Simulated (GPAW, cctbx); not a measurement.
# PPbI: deformation density and structure factors from DFT

Question: by how much does bonding change the X-ray structure factors of PPbI, and what does a routine refinement make of it?

The start was made by putting kin elements into a known structure type; the compound need not exist, or be stable, in this form. All numbers below are calculated.

**1. Relax the structure**

The density hangs on the geometry, so cell and atoms are relaxed first, with the symmetry held. The cutoff is set higher than for the density because stress converges slowly with plane waves.

Settings: GPAW 26.7.0, PBE, 570 eV, 4×3×2 k-points (along the axes of the calculation cell), Fermi–Dirac width 0.05 eV, BFGS to 0.03 eV/Å.

```text
cell
1.0
     4.033000000    0.000000000    0.000000000
     0.000000000    4.803000000    0.000000000
     0.000000000    0.000000000    9.453000000
Pb I P
2 2 2
Direct
0.500000000 0.000000000 0.898100000
0.000000000 0.500000000 0.101900000
0.000000000 0.000000000 0.664700000
0.500000000 0.500000000 0.335300000
0.000000000 0.000000000 0.053700000
0.500000000 0.500000000 0.946300000
```

```console
$ OMP_NUM_THREADS=1 mpirun -n 4 gpaw python run.py > gpaw.log
```

```text
BFGS:    0      -17.146182        4.149592
BFGS:    1      -17.920878        3.473636
BFGS:    2      -19.194590        2.042413
BFGS:    3      -19.796019        0.925559
...
BFGS:   38      -21.151084        0.091924
BFGS:   39      -21.157081        0.056987
BFGS:   40      -21.160190        0.015879
cell  3.9064 4.0073 13.1120  90.00 90.00 90.00
volume 205.258 A^3, largest force 0.011 eV/A, largest stress 0.06 GPa
```

The cell moved far, while the k-mesh and basis were chosen for the start, so the final shape may be somewhat biased.

After 40 steps the volume has changed by +12.1 % and the energy by -4.014 eV; the largest stress left is 0.06 GPa. It took 18 min on 4 cores of Arm Neoverse N1 (shared host), peak memory 1.6 GiB.

Relaxed structure: Pmmn (no. 59, origin choice 1), a = 3.9064 Å, b = 4.0073 Å, c = 13.1120 Å, α = 90.00°, β = 90.00°, γ = 90.00°.

| atom | mult. | x | y | z |
| --- | --- | --- | --- | --- |
| Pb1 | 2 | 1/2 | 0 | 0.8182 |
| I1 | 2 | 0 | 0 | 0.6345 |
| P1 | 2 | 0 | 0 | 0.0036 |

**2. Density and charge transfer**

X-rays see the whole electron density, so the PAW density is rebuilt with its core regions. Subtracting spherical free atoms from the same code cancels the cores and leaves the deformation density Δρ, the part due to bonding.

Settings: PBE, 450 eV, 5×5×2 k-points (along the axes of the calculation cell), Fermi–Dirac width 0.05 eV; primitive cell of 6 atoms.

```console
$ OMP_NUM_THREADS=1 mpirun -n 4 gpaw python run.py > gpaw.log
```

```text
|iter:   1|       0s |  -21.461408 | -0.01 |       |
|iter:   2|       1s |  -21.350401 | -1.56 | -1.30 |
|iter:   3|       3s |  -21.033360 | -1.82 | -1.36 |
...
|iter:   9|      14s |  -20.961937c| -5.75 | -3.18 |
|iter:  10|      16s |  -20.961938c| -7.14 | -4.05c|
|iter:  11|      18s |  -20.961935c| -7.86c| -4.57c|
```

```text
grid (40, 40, 140)  electrons 300.000  moved by bonding 0.943 e
deformation density beyond 0.5 A of the nuclei: max 0.050, min -0.052 e/A^3
atom        x       y       z   Voronoi charge  moment
Pb1    0.5000  0.0000  0.8182      0.274       0.00
Pb2    0.0000  0.5000  0.1818      0.274       0.00
I 3    0.0000  0.0000  0.6345     -0.143       0.00
I 4    0.5000  0.5000  0.3655     -0.143       0.00
P 5    0.0000  0.0000  0.0036     -0.131       0.00
P 6    0.5000  0.5000  0.9964     -0.131       0.00
mean inner potential of superposed free atoms 13.775 V
total magnetic moment 0.000 muB
```

Deformation density in a plane through the shortest contact of the P atom at the origin, in 0.01 e/Å³ (clipped at ±99); x from -1.6 to 4.4 Å, y from 2.4 down to -2.4 Å:

```text
  2   2  -3  -4   .  -4  -1   3   2  -2  -3   .  -4  -1   2   1
  0   0  -2  -2  -1  -1  -1   0   0  -1  -1  -1  -1  -1   0   0
 -1  -1   0   2   4   2   0  -1  -1   0   2   4   2   0  -1  -1
 -1  -1   0   2   4   2   0  -1  -1   0   2   4   2   0  -1  -1
  0   0  -1  -1  -1  -2  -1   0   0  -1  -1  -1  -2  -2   0   0
  2   2  -1  -4   .  -4  -2   2   2  -1  -4   .  -5  -2   2   2
  4   4  -1   .   .   .  -1   4   4  -1   .   .   .  -1   4   4
  2   2  -2  -5   .  -4  -1   2   2  -2  -4   .  -4  -1   2   2
  0   0  -2  -2  -1  -1  -1   0   0  -1  -2  -1  -1  -1   0   0
 -1  -1   0   2   4   2   0  -1  -1   0   2   4   2   0  -1  -1
 -1  -1   0   2   4   2   0  -1  -1   0   2   4   2   0  -1  -1
  0   0  -1  -1  -1  -1  -1   0   0  -1  -1  -1  -2  -2   0   0
  1   2  -1  -4   .  -3  -2   2   3  -1  -4   .  -4  -3   2   2
```

Atoms in or within 0.15 Å of the plane: P (0.0, 0.0), P (2.8, 0.0) Å. Dots mark points within about 0.45 Å of a nucleus; large values next to them are atomic features.

I gains most (-0.14 e) and Pb loses most (+0.27 e); I is the most electronegative element, but the order of the others doesn't follow electronegativity. Such charges fall far short of formal ones, since overlapping free atoms already put density on their neighbours. Along the shortest contact from the P atom at the map's origin, P–P at 2.80 Å, Δρ is +0.04 e/Å³ at the midpoint: little piles up between the atoms. At the midpoints of other shortest contacts it is +0.02 (Pb–P, 3.08 Å) and +0.04 (Pb–I, 3.10 Å) e/Å³. Point values carry grid noise of about 0.01 e/Å³. The run needed 11 iterations, 28 s.

**3. Structure factors**

The Fourier components of Δρ, added to those of the free atoms, give the static X-ray structure factors; the Mott–Bethe relation turns them into the Fourier components V of the potential that fast electrons feel.

```text
static structure factors of the conventional cell: F in electrons, V (Mott-Bethe) in volts
   h  k  l      d  |F| table  |F| free   |F| DFT   change   |V| free  |V| DFT  change %
   0  0  1 13.1120    27.404    27.375    27.343   -0.032     1.660    1.784      7.5
   0  0  2  6.5560    88.190    88.093    87.844   -0.249     1.823    2.062     13.1
   0  0  3  4.3707    42.331    42.136    41.515   -0.621     0.760    0.496    -34.8
   0  1  1  3.8323   206.718   206.634   206.779    0.146     6.935    6.887     -0.7
   1  0  1  3.7438    66.851    66.705    66.487   -0.218     1.203    1.271      5.7
   0  1  2  3.4192    19.485    19.352    19.284   -0.068     0.511    0.493     -3.5
   1  0  2  3.3558   203.430   203.402   203.564    0.162     6.838    6.797     -0.6
   0  0  4  3.2780    86.498    86.492    86.684    0.192     2.428    2.382     -1.9
   0  1  3  2.9537     8.572     8.624     8.483   -0.141     0.713    0.741      3.9
   1  0  3  2.9126    89.288    89.294    89.121   -0.173     2.874    2.907      1.1
   1  1  0  2.7972    33.398    33.221    33.111   -0.110     0.912    0.893     -2.1
   1  1  1  2.7357    95.191    95.154    95.007   -0.146     2.234    2.258      1.1
   0  0  5  2.6224   179.334   179.351   178.932   -0.419     5.823    5.887      1.1
   1  1  2  2.5728   102.351   102.347   102.396    0.049     3.302    3.294     -0.2
```

The largest X-ray change is -0.62 e on 003, 1.5 % of |F|. For electrons V goes as (Z − F)/g², so a change of F counts against Z − F, which is small at low angle and wherever the atoms' terms cancel: |V| of 003 moves by -34.8 % (0.76 to 0.50 V) against -1.5 % in |F|. The last three rows still change by up to 0.42 e; the table stops while the angles are still low. The tabulated Hartree–Fock atoms differ from the free DFT atoms by up to 0.20 e, so the choice of reference atom matters too.

**4. What a spherical-atom refinement makes of it**

Routine crystallography fits spherical atoms. To see the bias, intensities are simulated from tabulated atoms plus the DFT change ΔF, so that bonding alone can misfit (6786 reflections of the full sphere, merged to the counts below, to 0.5 Å, 0.5 % proportional noise plus counting noise, assumed isotropic U as listed, Δρ smeared by the mean U) and refined with cctbx over different ranges.

```
                    range  data      R1  GooF  U Pb1 (true 0.0055)  U I1 (true 0.0065)  U P1 (true 0.0101)  largest shift (Å)  Δρ max, min (e/Å³)
                 all data  1029  0.0037  0.96               0.0055              0.0065              0.0101             0.0003         0.36, -0.35
 low resolution, d > 0.84   244  0.0027  0.98               0.0055              0.0065              0.0102             0.0001         0.16, -0.14
     high order, d < 0.75   695  0.0044  0.94               0.0055              0.0065              0.0100             0.0004         0.30, -0.26
occupancies free, d > 0.7   400  0.0030  0.99               0.0055              0.0065              0.0100             0.0000         0.23, -0.25
```

With all data GooF is 0.96, so at this noise the bonding hardly shows; the top residual peak, near noise level, lies 1.96 Å from I and 2.63 Å from Pb. No U is off by more than 3 s.u. at low resolution. With Pb1 held at 1 and the scale free, the other occupancies refine to I1 0.999(0.001) and P1 0.997(0.003), within three s.u. of full.

**5. Answer**

Bonding moves 0.94 e in the primitive cell of PPbI and changes the structure factors of the conventional cell in the table above by at most 0.62 e (003, 1.5 %), and among reflections above 2 % of the strongest by up to 1.6 % (013). The shortest bond, P–P, has Δρ = +0.04 e/Å³ at its midpoint. With all data GooF is 0.96, so at this noise the bonding hardly shows. Limits: static density, frozen cores, no spin–orbit coupling.

[Outputs are excerpts: Python notices, other lines and further rows are left out; steps that failed or that the build refused (PBEsol, TPSS) are not shown.]

[Logs are printed without paths, hosts, clocks, repeated set-up lines and the standing remarks that a program may print on its own settings, such as how far it seeks lower states.]
